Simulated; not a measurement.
**Band gap of CdF2 (fluorite (111) film, 3 layers) from density functionals to GW**

Aim: the gap of CdF2 (fluorite (111) film, 3 layers) at several levels of theory on one structure, with the time that each takes.

Program: an electronic-structure code. Level of theory: density functionals, hybrids and G0W0, plane waves, PAW. Results are calculated unless marked as measured.

## Step 1: Starting point

The cell holds 9 atoms: 6 F and 3 Cd. Cell: a = 3.810 Å, b = 3.810 Å, c = 38.000 Å, α = 90.0°, β = 90.0°, γ = 120.0°. It derives from CdF2. Vacuum lies along c.

The structure was relaxed with LDA (ions only). The runs that relaxed it are not among those shown. The default PAW set here is soft_2. Its files were made with PBE. The Coulomb interaction is cut off across the vacuum.

## Step 2: LDA on the 6×6×1 mesh

Levels along a band path and on the mesh show where this functional puts the band edges.

This step: DFT, LDA, plane waves, PAW.

input.yaml

```yaml
crystal:
  lattice:
    - [3.809891337, 0.0, 0.0]
    - [-1.9049456685, 3.2994626835, 0.0]
    - [0.0, 0.0, 38.0]
  atoms:
    - { symbol: F, position: [0.6666666667, 0.3333333333, 0.5595581677] }
    - { symbol: Cd, position: [0.0, 0.0, 0.5787404475] }
    - { symbol: F, position: [0.3333333333, 0.6666666667, 0.5976911257] }
    - { symbol: F, position: [0.3333333333, 0.6666666667, 0.4807942624] }
    - { symbol: Cd, position: [0.6666666667, 0.3333333333, 0.5] }
    - { symbol: F, position: [0.0, 0.0, 0.5192057376] }
    - { symbol: F, position: [0.0, 0.0, 0.4023088743] }
    - { symbol: Cd, position: [0.3333333333, 0.6666666667, 0.4212595525] }
    - { symbol: F, position: [0.6666666667, 0.3333333333, 0.4404418323] }
  periodic: [true, true, false]
kpoints:
  mp_grid: { grid: [6, 6, 1] }
  band_path:
    path:
      - [0, 0, 0]
      - [0.5, 0, 0]
      - [0.3333333333333, 0.3333333333333, 0]
      - [0, 0, 0]
    npoints: 10
hamiltonian:
  xc: lda
scf:
  occupations: { method: fermi_dirac, width: 0.02 }
  n_extra_bands: 7
output:
  eigenvalues: true
  forces: true
  stress: true
  write_density: true
  write_potential: true
  elf: true
  volumetric_format: npy
```

Command:

```
$ dft run input.yaml --threads 8 --pin off --max-ram 17510MiB --backend cpu --events-out ev --progress --plain --runs-dir out
```

Numbers of over 12 decimals in the logs are rounded to 6 here.

The log of the run:

```text
scf.n_extra_bands = 7 over 51 filled bands (N_el = 102.0): the run solves 58 bands
Engine: dft, aarch64-unknown-linux-gnu
Pseudopotentials: kind: paw
Pseudopotential: F, paw, valence charge 7, recommended cutoff 420 eV (normal), F.paw
Pseudopotential: Cd, paw, valence charge 20, recommended cutoff 420 eV (normal), Cd.paw
Functional definition: SPW92
  exchange = slater_x
  correlation = pw_c
Crystal: 9 atoms, lattice volume = 477.683 Å³
Basis set: ecut = 420 eV, 9343 PW (Γ)
Bands: 58, of which v1, the nominal top of the filled ones, is band 51 counted from 1 (50 counted from 0)
Symmetry: 12 space group operations
Space group: P-3m1 (ITA 164), of the structure as read, at distance tolerance 7.8e-5 Å
k-points: 7 of 36
Non-local potential: F, projectors of the file, l = 0: 2, l = 1: 2, l = 2: 1
Non-local potential: Cd, projectors of the file, l = 0: 3, l = 1: 2, l = 2: 2, l = 3: 1
PAW form: soft (Blöchl's): semilocal exchange-correlation on the pseudo side does not see the compensation charge
PAW frozen core: F, regenerated for the run's functional, and the local potential with it (the file was generated under x = pbe(κ = 0.804, μ = 0.219515), c = pbe(β = 0.066725))
PAW frozen core: Cd, regenerated for the run's functional, and the local potential with it (the file was generated under x = pbe(κ = 0.804, μ = 0.219515), c = pbe(β = 0.066725))
PAW one-centre angular grid: F, 110 points (default); XC on 64 Gauss nodes
PAW one-centre angular grid: Cd, 590 points (default); XC on 64 Gauss nodes
Initial density: superposition of atomic densities (neutral atoms: chi_scale 0, normalization atom), corrected by the library's trained network
Initial wavefunctions: pseudopotential atomic-orbital guess
Functional: x = slater, c = lda
SCF iter   1: F=—  HF=-29118.216558 eV  |F-HF|=—  |Δ(HF+E_count)|=         —  Δρ=1.10e-2  dr2=4.16e-1  ethr=1.77e-3  ⟨swp⟩=12.9  Hψ=2355  notcnv=0  defer=1
preconditioner: auto → Resta (q_TF=auto, 2.109 Å⁻¹)  ε∞=2.2  [insulator: Δε(μ)=2.866 eV  Ē_g=13.425 eV  σ=0.020 eV  W_gap=1.00  n_scr=90 (ndim 8)  ℏωp=15.0 eV  f_vac=0.747  D(μ)=0.00/eV (n_scr^D=0)  ε∞_Penn≈2.2  vacuum switching on, ρ_ref=1.3e-2 e/Å³]
SCF iter   2: F=—  HF=-29118.102230 eV  |F-HF|=—  |Δ(HF+E_count)|=   1.14e-1  Δρ=4.20e-3  dr2=3.43e-2  ethr=4.08e-4  ⟨swp⟩=3.4  Hψ=869  notcnv=0  defer=15
SCF iter   3: F=—  HF=-29118.090653 eV  |F-HF|=—  |Δ(HF+E_count)|=   1.16e-2  Δρ=1.13e-3  dr2=4.46e-3  ethr=3.37e-5  ⟨swp⟩=3.0  Hψ=933  notcnv=0  defer=15
SCF iter   4: F=—  HF=-29118.089607 eV  |F-HF|=—  |Δ(HF+E_count)|=   1.05e-3  Δρ=4.55e-4  dr2=5.12e-4  ethr=4.38e-6  ⟨swp⟩=3.6  Hψ=892  notcnv=0  defer=15
SCF iter   5: F=—  HF=-29118.089543 eV  |F-HF|=—  |Δ(HF+E_count)|=   6.36e-5  Δρ=2.05e-4  dr2=1.11e-4  ethr=5.02e-7  ⟨swp⟩=3.0  Hψ=805  notcnv=0  defer=15
SCF iter   6: F=—  HF=-29118.089532 eV  |F-HF|=—  |Δ(HF+E_count)|=   1.09e-5  Δρ=2.55e-5  dr2=2.40e-6  ethr=1.09e-7  ⟨swp⟩=3.1  Hψ=760  notcnv=0  defer=15
SCF iter   7: F=—  HF=-29118.089818 eV  |F-HF|=—  |Δ(HF+E_count)|=   2.86e-4  Δρ=1.93e-5  dr2=1.23e-6  ethr=2.35e-9  ⟨swp⟩=3.0  Hψ=859  notcnv=0  defer=15
SCF iter   8: F=-29118.089818 eV  HF=-29118.089818 eV  |F-HF|=8.84e-9  |Δ(HF+E_count)|=   5.36e-8  Δρ=3.45e-6  dr2=4.66e-8  ethr=9.80e-11  ⟨swp⟩=22.9  Hψ=4366  notcnv=0
SCF 1 converged in 8 iterations: F = -29118.089818 eV  dr2 = 4.66e-8
[...]
NSCF: frozen V_eff on 31 k-points
WARN: The output density's exchange-correlation potential varies sharply where the density is thin. Do not read a vacuum level from v_tot or v_xc, or from such a field of the output density. On a cell that repeats whose density bears no net charge and no dipole along the vacuum's axis use v_es (v_loc + v_h of the components); under efield.dipole_correction with no amplitude use v_es + v_field, which holds any externa [...]
SCF converged after 8 iterations
Free energy (F): -29118.089818 eV
Harris-Foulkes:  -29118.089818 eV  (|F-HF|=8.84e-9)
Internal energy: -29118.089818 eV  (E = F + TS)
E sigma→0 (E₀):  -29118.089818 eV
Fermi energy:    -6.764098 eV
--- Per-component energies (eV) ---
  E_band       = -2940.520048
  E_kinetic    = 2743.032085
  E_local      = -507131.562017  (includes V_loc(G=0)·N_el)
  E_nonlocal   = 587.626516
  E_hartree    = 252081.722690
  E_xc         = -988.541367
  E_vxc        = -1262.182628  (∫ρ·V_xc dr)
  E_paw        = -12976.098252  (= ΣΔE_a)
  E_vpaw       = -2040.853962  (= ΣTr[D̂ρ^β])
  E_aug_tail   = 0.012181  (compensation charges beyond the density's cutoff)
  E_ewald      = 236562.739130
  E_core_change = 2.979217  (= ΣΔE_core)
  E_smearing   = -0.000000  (= −TS)
  E_closure    = 0.000000  (closes the sum)
  Σ components = -29118.089818   (vs F -29118.089818, Δ=0.00e0)
--- Forces (eV/Å), atoms counted from 1 ---
  atom   1  F      0.00000000     0.00000000     0.00623363
  atom   2  Cd     0.00000000    -0.00000000    -0.01747687
  atom   3  F      0.00000000    -0.00000000     0.01006634
  atom   4  F      0.00000000     0.00000000    -0.00268679
  atom   5  Cd     0.00000000    -0.00000000     0.00000000
  atom   6  F     -0.00000000    -0.00000000     0.00268679
  atom   7  F     -0.00000000     0.00000000    -0.01006634
  atom   8  Cd     0.00000000     0.00000000     0.01747687
  atom   9  F      0.00000000    -0.00000000    -0.00623363
  max |Σ_I F_I| component: 3.47e-18 eV/Å
--- 2D stress c σ (N/m, compression-positive) ---
       -6.873420      -0.000000       0.000000
        0.000000      -6.873420       0.000000
        0.000000       0.000000       0.000000
  P = ½ c Tr σ = -6.8734 N/m
--- Band table (eV; the first three rows and the last of 7) ---
  k-point 0: bands = [... 47 lower, -8.6597, -8.6597, -8.6419, -8.6419, -5.2258, -4.4143, -2.7075, -0.4624 (-0.4637°), ... 3 higher]
  k-point 1: bands = [... 47 lower, -8.7307, -8.6694, -8.5930, -8.5758, -4.4120, -3.8168, -2.3334, -0.1171 (-0.1181°), ... 3 higher]
  k-point 2: bands = [... 47 lower, -8.6297, -8.6132, -8.4711, -8.4413, -2.7764, -2.4885, -1.4059, 0.7769 (0.7767°), ... 3 higher]
  k-point 6: bands = [... 47 lower, -8.7468, -8.5786, -8.5786, -8.3985, -1.3163, -1.3163, -0.5326, 1.7067, ... 3 higher]
  ° read free of the cell's end (the report's vacuum.weakly_bound_levels)
```

It took 6 s on 8 threads of Arm Neoverse V1, shared host; peak memory 1.4 GiB; 45 s of CPU time.

This step gave:

```yaml
filled_bands: 51
gap: 3.123 eV
valence_top_at: k = (0.233, 0.233, 0.000)
conduction_bottom_at: Γ
least_direct_gap: 3.416 eV
cell_height: 38 Å
thickness_between_outer_atoms: 7.425 Å
ionisation_potential_top_face: 8.348 eV
electron_affinity_top_face: 5.225 eV
```

Over mesh and path the gap is 3.123 eV, from k = (0.233, 0.233, 0.000) to k = Γ. The least direct gap found is 3.416 eV, at k = Γ. On the 6×6×1 mesh alone the same run gives 3.129 eV, so that mesh misses an edge of LDA: 3.129 − 3.123 = +0.006 eV. The program's warnings for this run: xc potential rough in thin density.

## Step 3: LDA+SOC on the 6×6×1 mesh

This run has two-component orbitals with spin-orbit coupling.

This step: DFT, LDA with spin-orbit coupling, plane waves, PAW.

input.yaml, the sections that differ from step 2:

```yaml
kpoints:
  mp_grid: { grid: [6, 6, 1] }
  band_path:
    path:
      - [0.0, 0.0, 0.0]
      - [0.5, 0.0, 0.0]
      - [0.3333333333, 0.3333333333, 0.0]
      - [0.2333333333, 0.2333333333, 0.0]
    npoints: 1
scf:
  occupations: { method: fixed }
  n_extra_bands: 14
magnetization:
  noncollinear: true
  spin_orbit: true
output:
  eigenvalues: true
  forces: true
  stress: true
# crystal, hamiltonian: as in step 2
```

The log of the run:

```text
[...]
non-collinear run that drives no moment, with spin-orbit: no starting moment large enough to seed its density (crystal.atoms[].spin), no starting occupations that ask for one, no magnetisation constraint and no magnetic field, so the semilocal B_xc is pinned to zero
Crystal: 9 atoms, lattice volume = 477.683 Å³
Basis set: ecut = 420 eV, 9343 PW (Γ)
Bands: 116, of which v1, the nominal top of the filled ones, is band 102 counted from 1 (101 counted from 0)
Symmetry: 12 space group operations + 12 with time reversal
[...]
k-points: 7 of 36
Projection manifold: j_resolved (fully-relativistic pseudo-atomic orbitals)
[...]
atom   9  F      0.00000000    -0.00000000    -0.00604644
  max |Σ_I F_I| component: 4.05e-18 eV/Å
--- 2D stress c σ (N/m, compression-positive) ---
       -6.894109      -0.000000       0.000000
        0.000000      -6.894109       0.000000
        0.000000       0.000000       0.000000
  P = ½ c Tr σ = -6.8941 N/m
--- Band table (eV; the first three rows and the last of 7) ---
  k-point 0: bands = [... 98 lower, -8.5973, -8.5973, -8.5806, -8.5806, -5.2266, -5.2266, -4.4159, -4.4159, ... 10 higher]
  k-point 1: bands = [... 98 lower, -8.5730, -8.5730, -8.5595, -8.5595, -4.4134, -4.4134, -3.8185, -3.8185, ... 10 higher]
  k-point 2: bands = [... 98 lower, -8.4644, -8.4644, -8.4332, -8.4332, -2.7786, -2.7786, -2.4902, -2.4902, ... 10 higher]
  k-point 6: bands = [... 98 lower, -8.5653, -8.5653, -8.3929, -8.3929, -1.3206, -1.3206, -1.3147, -1.3147, ... 10 higher]
  ° read free of the cell's end (the report's vacuum.weakly_bound_levels)
  °? not known for the slab's own: over its row's bound_up_to_ev there, or no deeper under its free states than its continued_xc_part_ev in size
[key lines of the parts left out:]
SCF converged after 10 iterations
Magnetization: |M| = 0.0000 μB,  M = (+0.0000, +0.0000, +0.0000) μB
Free energy (F): -29125.888103 eV
Fermi energy:    -8.350005 eV
```

Elapsed: 30 s, on 8 threads; peak memory 3.8 GiB.

This step gave:

```yaml
gap: 3.118 eV
valence_top_at: k = (0.233, 0.233, 0.000)
conduction_bottom_at: Γ
least_direct_gap: 3.354 eV
cell_height: 38 Å
thickness_between_outer_atoms: 7.425 Å
ionisation_potential_top_face: 8.344 eV
electron_affinity_top_face: 5.226 eV
```

Over mesh and listed points the gap is 3.118 eV, from k = (0.233, 0.233, 0.000) to k = Γ. The least direct gap found is 3.354 eV, at k = Γ. On the 6×6×1 mesh alone the same run gives 3.123 eV, so that mesh misses an edge of LDA+SOC: 3.123 − 3.118 = +0.005 eV. LDA+SOC against LDA: 3.118 − 3.123 = −0.005 eV, with the same mesh, set of files (read in its fully relativistic form for the spin-orbit run) and cutoff, and both edges at the same k points. The spin-orbit run sees mesh and listed points alone, so its gap is an upper bound: the coupling can move an edge off these points, and the change over the zone, its sign included where it is small, is not known.

## Step 4: HSE06 on the 6×6×1 mesh

HSE06 mixes in a quarter of exact exchange at short range.

This step: DFT, HSE06, plane waves, PAW.

input.yaml: that of step 3 with these lines changed.

```diff
@@ -26,12 +26,7 @@
 hamiltonian:
-  xc: lda
+  xc: hse06
 scf:
   occupations: { method: fixed }
-  n_extra_bands: 14
-magnetization:
-  noncollinear: true
-  spin_orbit: true
+  n_extra_bands: 7
 output:
   eigenvalues: true
-  forces: true
-  stress: true
```

The log of the run:

```text
[...]
davidson cushion auto → on  (no smearing: the cushion is to keep the highest requested band from converging to the state above it; pin scf.eigensolver.cushion to override)
Crystal: 9 atoms, lattice volume = 477.683 Å³
Basis set: ecut = 420 eV, 9343 PW (Γ)
Bands: 58, of which v1, the nominal top of the filled ones, is band 51 counted from 1 (50 counted from 0)
Symmetry: 12 space group operations
[...]
k-points: 7 of 36
[...]
k-point 0: bands = [... 47 lower, -9.6542, -9.6542, -9.6402, -9.6402, -3.8780, -3.1626, -1.4648, -0.0611, ... 3 higher]
  k-point 1: bands = [... 47 lower, -9.7293, -9.6537, -9.5633, -9.5501, -3.0983, -2.5559, -1.0500, 0.3139, ... 3 higher]
  k-point 2: bands = [... 47 lower, -9.6556, -9.5884, -9.4220, -9.3927, -1.4075, -1.1481, 0.0297, 1.3923, ... 3 higher]
  k-point 6: bands = [... 47 lower, -9.6978, -9.5968, -9.5968, -9.3588, 0.2190, 0.2190, 1.1864, 3.1145, ... 3 higher]
  the weakly bound empty levels are not read free of the cell's end (exact_exchange)
[key lines of the parts left out:]
Free energy (F): -29626.125447 eV
Fermi energy:    -9.311278 eV
```

It took 1.7 min on 8 threads; peak memory 8.1 GiB; 12 min of CPU time.

This step gave:

- gap: 5.431 eV
- valence top at: k = (0.233, 0.233, 0.000)
- conduction bottom at: Γ
- least direct gap: 5.762 eV
- ionisation potential (top face): 9.308 eV
- electron affinity (top face): 3.878 eV
- exact-exchange fraction: 0.25

Over mesh and listed points the gap is 5.431 eV, from k = (0.233, 0.233, 0.000) to k = Γ. The least direct gap found is 5.762 eV, at k = Γ. On the 6×6×1 mesh alone the same run gives 5.433 eV, so that mesh misses an edge of HSE06: 5.433 − 5.431 = +0.002 eV. HSE06 against LDA: 5.431 − 3.123 = +2.308 eV, with the same mesh, files and cutoff, and both edges at the same k points.

(Continued in part 2 of 2.)

[Paths, hosts, dates, memory and timing lines, banners, echoed tables and standing remarks are left out of the program output.]

[Logs are printed without paths, hosts, clocks, repeated set-up lines and the standing remarks that a program may print on its own settings, such as how far it seeks lower states.]

[Runs of the session that timed out or met a known fault of the program may be left out.]

[Cells called generated may have been cut or substituted from an entry of the Crystallography Open Database or the Materials Project.]

[Hosts, paths, dates, database ids (printed as entryN), source tags and the programs' standing remarks are cut or masked in the printed files.]
